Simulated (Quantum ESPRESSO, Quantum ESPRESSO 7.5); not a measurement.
# 1T-MgI2, 1 layer: solver and mixing choices

Aim: which eigensolver and mixing brings 1T-MgI2, 1 layer to self-consistency fastest, and whether the result stays the same.

Method: plane-wave DFT, PBE, GBRV ultrasoft pseudopotentials, in Quantum ESPRESSO 7.5.

## (1) Set-up

The cell holds 3 atoms: 2 I and 1 Mg. Cell: a = 4.200 Å, b = 4.200 Å, c = 19.592 Å, α = 90.0°, β = 90.0°, γ = 120.0°. It derives from MgI2. Vacuum lies along c.

## (2) Ground state: david, local-TF mixing, beta 0.4, history 8

The first run is the reference of the series.

Contents of c0.in:

```
&control
  prefix = 'c0'
  outdir = './out'
  pseudo_dir = './pseudo'
  calculation = 'scf'
  tprnfor = .true.
/
&system
  ibrav = 0
  nat = 3
  ntyp = 2
  ecutwfc = 40
  ecutrho = 200
  occupations = 'smearing'
  smearing = 'fd'
  degauss = 0.004
  assume_isolated = 'esm'
  esm_bc = 'bc1'
/
&electrons
  conv_thr = 1e-07
  mixing_beta = 0.4
  electron_maxstep = 80
  mixing_mode = 'local-TF'
  diagonalization = 'david'
  mixing_ndim = 8
/
ATOMIC_SPECIES
  I   126.9045  i_pbe_v1.uspp.F.UPF
  Mg  24.3050  mg_pbe_v1.4.uspp.F.UPF
CELL_PARAMETERS angstrom
  4.20000000000000 0.00000000000000 0.00000000000000
  -2.10000000000000 3.63730669589464 0.00000000000000
  0.00000000000000 0.00000000000000 19.59210358589312
ATOMIC_POSITIONS crystal
  I   0.666666666667 0.333333333333 -0.066151742577
  Mg  0.000000000000 0.000000000000 0.000000000000
  I   0.333333333333 0.666666666667 0.066151742577
K_POINTS automatic
  6 6 1 0 0 0
```

Started as:

```sh
$ OMP_NUM_THREADS=1 mpirun -n 4 pw.x -nk 2 -in c0.in > c0.out
```

Output:

```text
Program PWSCF v.7.5 starts
[citation notice left out]

     Parallel version (MPI & OpenMP), running on       4 processor cores
     Number of MPI processes:                 4
     Threads/MPI process:                     1

     MPI processes distributed on     1 nodes
[...]
Current dimensions of program PWSCF are:
     Max number of different atomic species (ntypx) = 10
     Max number of k-points (npk) =  40000
     Max angular momentum in pseudopotentials (lmaxx) =  4
     Message from routine setup:
     using ibrav=0 with symmetry is DISCOURAGED, use correct ibrav instead

     K-points division:     npool     =       2
     R & G space division:  proc/nbgrp/npool/nimage =       2
     Subspace diagonalization in iterative solution of the eigenvalue problem:
     a serial algorithm will be used

     Parallelization info
     --------------------
     sticks:   dense  smooth     PW     G-vecs:    dense   smooth      PW
     Min         429     342     99                48212    34446    5489
     Max         430     343    100                48213    34451    5506
     Sum         859     685    199                96425    68897   10995

     Using Slab Decomposition

     bravais-lattice index     =            0
     lattice parameter (alat)  =       7.9368  a.u.
     unit-cell volume          =    2019.7931 (a.u.)^3
     number of atoms/cell      =            3
     number of atomic types    =            2
     number of electrons       =        24.00
     number of Kohn-Sham states=           16
     kinetic-energy cutoff     =      40.0000  Ry
     charge density cutoff     =     200.0000  Ry
     scf convergence threshold =      1.0E-07
     mixing beta               =       0.4000
     number of iterations used =            8  local-TF  mixing
     Exchange-correlation=  SLA  PW   PBX  PBC
                           (   1   4   3   4   0   0   0)

     Effective Screening Medium Method
     =================================
     Boundary Conditions: Vacuum-Slab-Vacuum
     total charge in unit cell        =   0.0000
     grid points for fit at edges     =        4

     celldm(1)=   7.936850  celldm(2)=   0.000000  celldm(3)=   0.000000
     celldm(4)=   0.000000  celldm(5)=   0.000000  celldm(6)=   0.000000

     crystal axes: (cart. coord. in units of alat)
               a(1) = (   1.000000   0.000000   0.000000 )
               a(2) = (  -0.500000   0.866025   0.000000 )
               a(3) = (   0.000000   0.000000   4.664787 )

     reciprocal axes: (cart. coord. in units 2 pi/alat)
               b(1) = (  1.000000  0.577350 -0.000000 )
               b(2) = (  0.000000  1.154701  0.000000 )
               b(3) = (  0.000000 -0.000000  0.214372 )

     PseudoPot. # 1 for I  read from file:
     ./pseudo/i_pbe_v1.uspp.F.UPF
     Pseudo is Ultrasoft + core correction, Zval =  7.0
     Generated by new atomic code, or converted to UPF format
     Using radial grid of  893 points,  6 beta functions with:
                l(1) =   0
                l(2) =   0
                l(3) =   1
                l(4) =   1
                l(5) =   2
                l(6) =   2
     Q(r) pseudized with  8 coefficients,  rinner =    1.500   1.500   1.500
                                                       1.500   1.500

     PseudoPot. # 2 for Mg read from file:
     ./pseudo/mg_pbe_v1.4.uspp.F.UPF
     Pseudo is Ultrasoft, Zval = 10.0
     Generated by new atomic code, or converted to UPF format
     Using radial grid of  821 points,  7 beta functions with:
                l(1) =   0
                l(2) =   0
                l(3) =   0
                l(4) =   1
                l(5) =   1
                l(6) =   2
                l(7) =   2
     Q(r) pseudized with  8 coefficients,  rinner =    1.200   1.200   1.200
                                                       1.200   1.200

     atomic species   valence    mass     pseudopotential
     I                 7.00   126.90450     I ( 1.00)
     Mg               10.00    24.30500     Mg( 1.00)

     12 Sym. Ops., with inversion, found

   Cartesian axes

     site n.     atom                  positions (alat units)
         1        I      tau(   1) = (   0.5000000   0.2886751  -0.3085838  )
         2        Mg     tau(   2) = (   0.0000000   0.0000000   0.0000000  )
         3        I      tau(   3) = (  -0.0000000   0.5773503   0.3085838  )

     number of k points=     7  Fermi-Dirac smearing, width (Ry)=  0.0040
                       cart. coord. in units 2pi/alat
        k(    1) = (   0.0000000   0.0000000   0.0000000), wk =   0.0555556
        k(    2) = (   0.0000000   0.1924501   0.0000000), wk =   0.3333333
        k(    3) = (   0.0000000   0.3849002   0.0000000), wk =   0.3333333
        k(    4) = (   0.0000000  -0.5773503   0.0000000), wk =   0.1666667
        k(    5) = (   0.1666667   0.2886751   0.0000000), wk =   0.3333333
        k(    6) = (   0.1666667   0.4811252   0.0000000), wk =   0.6666667
        k(    7) = (   0.3333333   0.5773503   0.0000000), wk =   0.1111111

     Dense  grid:    96425 G-vectors     FFT dimensions: (  36,  36, 180)

     Smooth grid:    68897 G-vectors     FFT dimensions: (  32,  32, 150)

     Estimated max dynamical RAM per process >     118.59 MB

     Estimated total dynamical RAM >     450.82 MB

     Check: negative core charge=   -0.000002

     Initial potential from superposition of free atoms

     starting charge      23.6996, renormalised to      24.0000

     negative rho (up, down):  5.597E-04 0.000E+00
     Starting wfcs are   13 randomized atomic wfcs +    3 random wfcs

     total cpu time spent up to now is        1.6 secs

     per-process dynamical memory:    41.4 Mb

     Self-consistent Calculation

     iteration #  1     ecut=    40.00 Ry     beta= 0.40
     Davidson diagonalization with overlap
     ethr =  1.00E-02,  avg # of iterations = 11.0

     Threshold (ethr) on eigenvalues was too large:
     Diagonalizing with lowered threshold

     Davidson diagonalization with overlap
     c_bands:  2 eigenvalues not converged
     ethr =  3.35E-04,  avg # of iterations = 14.3

     negative rho (up, down):  2.315E-04 0.000E+00

     total cpu time spent up to now is        4.1 secs

     total energy              =    -256.81033800 Ry
     estimated scf accuracy    <       0.06958234 Ry

     iteration #  2     ecut=    40.00 Ry     beta= 0.40
[...]
negative rho (up, down):  1.724E-05 0.000E+00

[...]
total energy              =    -256.78123211 Ry
     estimated scf accuracy    <       0.04500314 Ry

     iteration #  3     ecut=    40.00 Ry     beta= 0.40
[...]
negative rho (up, down):  3.144E-05 0.000E+00

[...]
total energy              =    -256.79466060 Ry
     estimated scf accuracy    <       0.00250460 Ry

     iteration #  4     ecut=    40.00 Ry     beta= 0.40
[...]
c_bands:  2 eigenvalues not converged
     c_bands:  3 eigenvalues not converged
     c_bands:  2 eigenvalues not converged
[...]
negative rho (up, down):  4.337E-05 0.000E+00

[...]
total energy              =    -256.79914250 Ry
     estimated scf accuracy    <       0.00171269 Ry

     iteration #  5     ecut=    40.00 Ry     beta= 0.40
[...]
c_bands:  1 eigenvalues not converged
     c_bands:  2 eigenvalues not converged
     c_bands:  2 eigenvalues not converged
[...]
negative rho (up, down):  5.111E-04 0.000E+00

[...]
total energy              =    -256.79859514 Ry
     estimated scf accuracy    <       0.00102878 Ry

     iteration #  6     ecut=    40.00 Ry     beta= 0.40
[...]
c_bands:  1 eigenvalues not converged
     c_bands:  1 eigenvalues not converged
     c_bands:  1 eigenvalues not converged
[...]
negative rho (up, down):  5.184E-04 0.000E+00

[...]
total energy              =    -256.79879453 Ry
     estimated scf accuracy    <       0.00004124 Ry

     iteration #  7     ecut=    40.00 Ry     beta= 0.40
[...]
c_bands:  1 eigenvalues not converged
     c_bands:  1 eigenvalues not converged
[...]
negative rho (up, down):  4.303E-04 0.000E+00

[...]
total energy              =    -256.79889510 Ry
     estimated scf accuracy    <       0.00007588 Ry

     iteration #  8     ecut=    40.00 Ry     beta= 0.40
[...]
negative rho (up, down):  3.177E-04 0.000E+00

[...]
total energy              =    -256.79889498 Ry
     estimated scf accuracy    <       0.00002053 Ry

     iteration #  9     ecut=    40.00 Ry     beta= 0.40
[...]
c_bands:  1 eigenvalues not converged
[...]
negative rho (up, down):  3.282E-04 0.000E+00

[...]
total energy              =    -256.79892028 Ry
     estimated scf accuracy    <       0.00005705 Ry

     iteration # 10     ecut=    40.00 Ry     beta= 0.40
[...]
negative rho (up, down):  3.564E-04 0.000E+00

[...]
total energy              =    -256.79889335 Ry
     estimated scf accuracy    <       0.00004237 Ry

     iteration # 11     ecut=    40.00 Ry     beta= 0.40
[...]
negative rho (up, down):  2.921E-04 0.000E+00

[...]
total energy              =    -256.79890623 Ry
     estimated scf accuracy    <       0.00000053 Ry

     iteration # 12     ecut=    40.00 Ry     beta= 0.40
[...]
negative rho (up, down):  2.400E-04 0.000E+00

[...]
total energy              =    -256.79890484 Ry
     estimated scf accuracy    <       0.00001672 Ry

     iteration # 13     ecut=    40.00 Ry     beta= 0.40
[...]
negative rho (up, down):  1.371E-04 0.000E+00

[...]
total energy              =    -256.79891684 Ry
     estimated scf accuracy    <       0.00000036 Ry

     iteration # 14     ecut=    40.00 Ry     beta= 0.40
[...]
negative rho (up, down):  1.210E-04 0.000E+00

[...]
total energy              =    -256.79891778 Ry
     estimated scf accuracy    <       0.00000214 Ry

     iteration # 15     ecut=    40.00 Ry     beta= 0.40
[...]
negative rho (up, down):  1.106E-04 0.000E+00

[...]
total energy              =    -256.79891975 Ry
     estimated scf accuracy    <       0.00000013 Ry

     iteration # 16     ecut=    40.00 Ry     beta= 0.40
[...]
negative rho (up, down):  1.085E-04 0.000E+00

[...]
total energy              =    -256.79891989 Ry
     estimated scf accuracy    <       0.00000037 Ry

     iteration # 17     ecut=    40.00 Ry     beta= 0.40
[...]
negative rho (up, down):  1.065E-04 0.000E+00

[...]
End of self-consistent calculation

          k = 0.0000 0.0000 0.0000 (  8505 PWs)   bands (ev):

   -81.2850 -48.0626 -48.0551 -48.0551 -19.0455 -17.6349  -9.3326  -7.5935
    -7.5935  -6.8188  -6.8188  -6.5645  -2.1690  -1.7769  -0.6831  -0.5486

          k = 0.0000 0.1925 0.0000 (  8588 PWs)   bands (ev):

   -81.2850 -48.0625 -48.0555 -48.0552 -18.8785 -17.6048  -9.3393  -8.6541
    -7.9599  -7.4090  -6.7541  -6.2849  -1.6184  -1.1708  -0.6029  -0.4860

          k = 0.0000 0.3849 0.0000 (  8622 PWs)   bands (ev):

   -81.2850 -48.0624 -48.0562 -48.0554 -18.4591 -17.6027 -10.1658  -9.4223
    -8.4485  -7.7310  -6.8374  -6.4910  -2.3937  -0.8397   0.1549   0.5109

          k = 0.0000-0.5774 0.0000 (  8642 PWs)   bands (ev):

   -81.2850 -48.0623 -48.0565 -48.0554 -18.1326 -17.7034 -10.6922  -9.7115
    -8.6408  -7.4316  -6.9127  -6.8847  -2.7436  -0.6412   0.0450   1.8092

          k = 0.1667 0.2887 0.0000 (  8634 PWs)   bands (ev):

   -81.2850 -48.0624 -48.0559 -48.0554 -18.5825 -17.5879  -9.6905  -9.3542
    -8.7211  -7.3146  -7.2029  -6.2901  -1.5158  -0.4755  -0.3038  -0.1355

          k = 0.1667 0.4811 0.0000 (  8633 PWs)   bands (ev):

   -81.2850 -48.0623 -48.0564 -48.0556 -18.1596 -17.6738 -10.4665  -9.6316
    -9.1031  -7.7346  -7.0604  -6.5338  -1.7909  -0.0311   0.4170   0.6574

[...]
the Fermi energy is    -4.2234 ev

!    total energy              =    -256.79892009 Ry
     estimated scf accuracy    <       0.00000002 Ry
     smearing contrib. (-TS)   =      -0.00000000 Ry
     internal energy E=F+TS    =    -256.79892009 Ry

     The total energy is F=E-TS. E is the sum of the following terms:
     one-electron contribution =     222.00903564 Ry
     hartree contribution      =    -115.53866510 Ry
     xc contribution           =    -114.00553219 Ry
     ewald contribution        =    -249.26375844 Ry

     convergence has been achieved in  17 iterations

     negative rho (up, down):  1.065E-04 0.000E+00

     Forces acting on atoms (cartesian axes, Ry/au):

     atom    1 type  1   force =     0.00000000   -0.00000000   -0.09395425
     atom    2 type  2   force =     0.00000000   -0.00000000    0.00000000
     atom    3 type  1   force =     0.00000000    0.00000000    0.09395425

     Total force =     0.132871     Total SCF correction =     0.000150

[...]
=------------------------------------------------------------------------------=
   JOB DONE.
=------------------------------------------------------------------------------=
[...]
```

Run time: 30 s. Hardware: 4 MPI ranks of Intel Xeon Platinum 8259CL at 2.50GHz (Skylake/Cascade Lake), shared host; peak memory 0.65 GiB; 2 min of CPU time.

This step gave:

* free energy: -3493.9273 eV
* Fermi energy: -4.223 eV
* valence top, on the run's zero: -6.285 eV
* conduction bottom, on the run's zero: -2.744 eV
* gap by band count: 3.541 eV
* vacuum line at the lower end of the cell, over the valence top: 6.285 eV
* vacuum line at the upper end of the cell, over the valence top: 6.285 eV

Electrostatic potential energy of an electron; zero at the highest filled level of the SCF mesh. Potential energy, planar mean against z:

z (Å), potential energy, planar mean (eV) and a bar from the least value:
```
       -9        6.3 ##############################
       -8        6.3 ##############################
       -7        6.3 ##############################
       -6        6.3 ##############################
       -5        6.3 ##############################
       -4        6.3 ##############################
       -3        5.9 #############################
       -2       -0.9 #################
       -1      -10.0 
        0       -5.1 #########
        1      -10.0 
        2       -0.9 #################
        3        5.9 #############################
        4        6.3 ##############################
        5        6.3 ##############################
        6        6.3 ##############################
        7        6.3 ##############################
        8        6.3 ##############################
        9        6.3 ##############################
```

The program's own clock; routines nest. Time by routine:

| routine | wall time (s) | calls |
| --- | --- | --- |
| PWSCF | 28.86 | 1 |
| electrons | 26.82 | 1 |
| c_bands | 10.38 | 18 |
| cegterg | 9.34 | 72 |
| h_psi | 6.62 | 720 |
| sum_band | 5.8 | 18 |
| mix_rho | 5.41 | 18 |
| vloc_psi | 5.22 | 720 |
| fftw | 4.79 | 10708 |
| newd | 4.1 | 18 |
| ffts | 2.28 | 2004 |
| init_run | 1.39 | 1 |
| v_of_rho | 1.26 | 18 |
| calbec | 0.92 | 808 |

The vacuum levels are read from the outermost 0.7 Å of the cell on either side.

The run needed 17 iterations to bring the estimated error under 1e-07 Ry; the largest force on any atom, held or free, is 2.42 eV/Å, so this geometry is far from relaxed and its levels are not those of the real material.

Inside the slab this potential holds the local part of the pseudopotentials, which can be repulsive at the nuclei; only its value in the vacuum has a meaning of its own.

## (3) Self-consistent run: david, plain mixing, beta 0.4, history 8

c1.in, as its differences from the input of step 2:

```diff
@@ -1,3 +1,3 @@
 &control
-  prefix = 'c0'
+  prefix = 'c1'
   outdir = './out'
@@ -23,3 +23,3 @@
   electron_maxstep = 80
-  mixing_mode = 'local-TF'
+  mixing_mode = 'plain'
   diagonalization = 'david'
```

Started as:

```sh
$ OMP_NUM_THREADS=1 mpirun -n 4 pw.x -nk 2 -in c1.in > c1.out
```

Output:

```text
[banner, memory and clock lines left out]
Program PWSCF v.7.5 starts
[...]
Message from routine setup:
[...]
number of electrons       =        24.00
     number of Kohn-Sham states=           16
     kinetic-energy cutoff     =      40.0000  Ry
     charge density cutoff     =     200.0000  Ry
[...]
number of k points=     7  Fermi-Dirac smearing, width (Ry)=  0.0040
[...]
Dense  grid:    96425 G-vectors     FFT dimensions: (  36,  36, 180)
[...]
negative rho (up, down):  5.597E-04 0.000E+00
     Starting wfcs are   13 randomized atomic wfcs +    3 random wfcs
[...]
negative rho (up, down):  3.355E-04 0.000E+00
[...]
estimated scf accuracy    <       0.06958234 Ry
[...]
negative rho (up, down):  2.043E-04 0.000E+00
[...]
estimated scf accuracy    <       0.01396842 Ry
[...]
negative rho (up, down):  1.571E-04 0.000E+00
[...]
estimated scf accuracy    <       0.00359996 Ry
[...]
negative rho (up, down):  1.388E-04 0.000E+00
[...]
estimated scf accuracy    <       0.00080953 Ry
[...]
negative rho (up, down):  1.228E-04 0.000E+00
[...]
estimated scf accuracy    <       0.00011116 Ry
[...]
negative rho (up, down):  1.181E-04 0.000E+00
[...]
estimated scf accuracy    <       0.00007572 Ry
[...]
negative rho (up, down):  1.132E-04 0.000E+00
[...]
estimated scf accuracy    <       0.00001168 Ry
[...]
negative rho (up, down):  1.106E-04 0.000E+00
[...]
estimated scf accuracy    <       0.00000505 Ry
[...]
negative rho (up, down):  1.088E-04 0.000E+00
[...]
estimated scf accuracy    <       0.00000077 Ry
[...]
negative rho (up, down):  1.081E-04 0.000E+00
[...]
estimated scf accuracy    <       0.00000015 Ry
[...]
negative rho (up, down):  1.065E-04 0.000E+00
[...]
the Fermi energy is    -4.9089 ev
!    total energy              =    -256.79892008 Ry
     estimated scf accuracy    <       0.00000001 Ry
     smearing contrib. (-TS)   =      -0.00000000 Ry
     internal energy E=F+TS    =    -256.79892008 Ry
[...]
one-electron contribution =     222.00682192 Ry
     hartree contribution      =    -115.53670290 Ry
     xc contribution           =    -114.00528067 Ry
     ewald contribution        =    -249.26375844 Ry
     convergence has been achieved in  11 iterations
     negative rho (up, down):  1.065E-04 0.000E+00
[...]
Total force =     0.132767     Total SCF correction =     0.000268
[...]
```

Elapsed: 17 s, on 4 MPI ranks; peak memory 0.61 GiB; 66 s of CPU time.

This step gave:

* Fermi energy: -4.909 eV

The program's own clock; routines nest. Time by routine:

| routine | wall time (s) | calls |
| --- | --- | --- |
| PWSCF | 16.03 | 1 |
| electrons | 13.98 | 1 |
| c_bands | 7.04 | 12 |
| cegterg | 6.32 | 48 |
| h_psi | 4.46 | 570 |
| sum_band | 3.67 | 12 |
| vloc_psi | 3.51 | 570 |
| fftw | 3.23 | 7264 |
| newd | 2.56 | 12 |
| init_run | 1.36 | 1 |
| v_of_rho | 0.79 | 12 |
| hinit0 | 0.66 | 1 |
| calbec | 0.62 | 634 |
| fft | 0.55 | 166 |

Counted from each run's own zero (the valence top), the vacuum level differs from the first run's by +0 meV.

(Continued in part 2 of 3.)

[Logs are printed without paths, hosts, clocks, repeated set-up lines and the standing remarks that a program may print on its own settings, such as how far it seeks lower states.]

[Hosts, paths, dates, database ids (printed as entryN), source tags and the programs' standing remarks are cut or masked in the printed files.]

[Maps of the electrostatic potential energy from the unnamed code leave out the sawtooth potential of an applied field or a dipole correction, so their vacuum need not be flat; planar profiles and work functions include it.]
